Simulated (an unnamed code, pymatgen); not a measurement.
# From a powder pattern to the unit cell

A single-phase powder gives the lines below with neutrons of λ = 1 Å. It contains V and Ca.

Calculated pattern (pymatgen): kinematic powder neutron diffraction, constant wavelength, bound coherent scattering lengths of natural elements, Lorentz factor 1/(sin² θ cos θ), nuclear scattering alone, isotropic B of 0.4 Å² (V) and 0.31 Å² (Ca). Listed are lines of intensity 1 or more between 0° and 90°.

2θ in degrees (relative intensity): 14.006 (100), 19.858 (100), 24.383 (22), 28.227 (12), 31.641 (79), 34.753 (66), 40.345 (12), 42.910 (55), 45.356 (40), 47.704 (18), 49.966 (5.4), 52.157 (30), 54.283 (56), 58.378 (3.1), 60.358 (46), 62.299 (33), 64.207 (10), 66.084 (10), 67.935 (38), 69.761 (18), 73.353 (8.3), 75.123 (20), 76.879 (46), 78.622 (10), 82.078 (42), 83.795 (27), 87.213 (3.2), 88.917 (25)

Q: What are the crystal system, the lattice parameters and the possible space groups?

Take 1/d² = (2 sin θ/λ)² for each line. The values are whole multiples N of one number, 0.059461 Å⁻², so the metric is cubic with N = h² + k² + l².

```
2θ (°)  1/d² (Å⁻²)   N       hkl  a = d√N (Å)
14.006     0.05946   1       100       4.1010
19.858     0.11893   2       110       4.1009
24.383     0.17839   3       111       4.1009
28.227     0.23784   4       200       4.1010
31.641     0.29730   5       210       4.1010
34.753     0.35677   6       211       4.1009
40.345     0.47568   8       220       4.1010
42.910     0.53515   9  221, 300       4.1009
45.356     0.59460  10       310       4.1010
47.704     0.65408  11       311       4.1009
49.966     0.71352  12       222       4.1010
52.157     0.77300  13       320       4.1009
54.283     0.83244  14       321       4.1010
58.378     0.95137  16       400       4.1009
60.358     1.01084  17  410, 322       4.1009
62.299     1.07029  18  411, 330       4.1010
64.207     1.12976  19       331       4.1009
66.084     1.18921  20       420       4.1010
67.935     1.24868  21       421       4.1009
69.761     1.30813  22       332       4.1010
73.353     1.42705  24       422       4.1010
75.123     1.48651  25  430, 500       4.1010
76.879     1.54598  26  431, 510       4.1009
78.622     1.60544  27  511, 333       4.1010
82.078     1.72435  29  432, 520       4.1010
83.795     1.78383  30       521       4.1009
87.213     1.90275  32       440       4.1009
88.917     1.96220  33  522, 441       4.1010
```

Cell: a = 4.1010 Å; volume 69.0 Å³.

In the true structure no condition holds for general hkl: the lattice is primitive. The space group sets no further condition on zones or rows. Absences alone leave P23, Pm-3, P432, P-43m and Pm-3m; intensities must choose among them.

The lines alone don't give the cell's content. In the model, 1 formula unit of CaV3 fills the cell, 17.2 Å³ a site, density 4.64 g/cm³.

The structure behind the pattern is CaV3 in Pm-3m (no. 221):

| site | atom | x | y | z |
| --- | --- | --- | --- | --- |
| 3c | V | 0 | 1/2 | 1/2 |
| 1a | Ca | 0 | 0 | 0 |

A made-up structure: cell and coordinates come from a PBE relaxation of a made-up starting structure.

Run times and hardware (CaV3), all on 4 threads of Arm Neoverse V1, shared host:

| program | run | level | atoms | k-mesh | cutoff | wall time |
| --- | --- | --- | --- | --- | --- | --- |
| pymatgen | neutron powder pattern | – | – | – | – | 1.3 s |
| unnamed code | cell relaxation | PBE, spin-polarised | 4 | 7×7×7 | 420 eV | 8.5 s |

[Logs are printed without paths, hosts, clocks, repeated set-up lines and the standing remarks that a program may print on its own settings, such as how far it seeks lower states.]

[A formula made up here can match a known compound.]
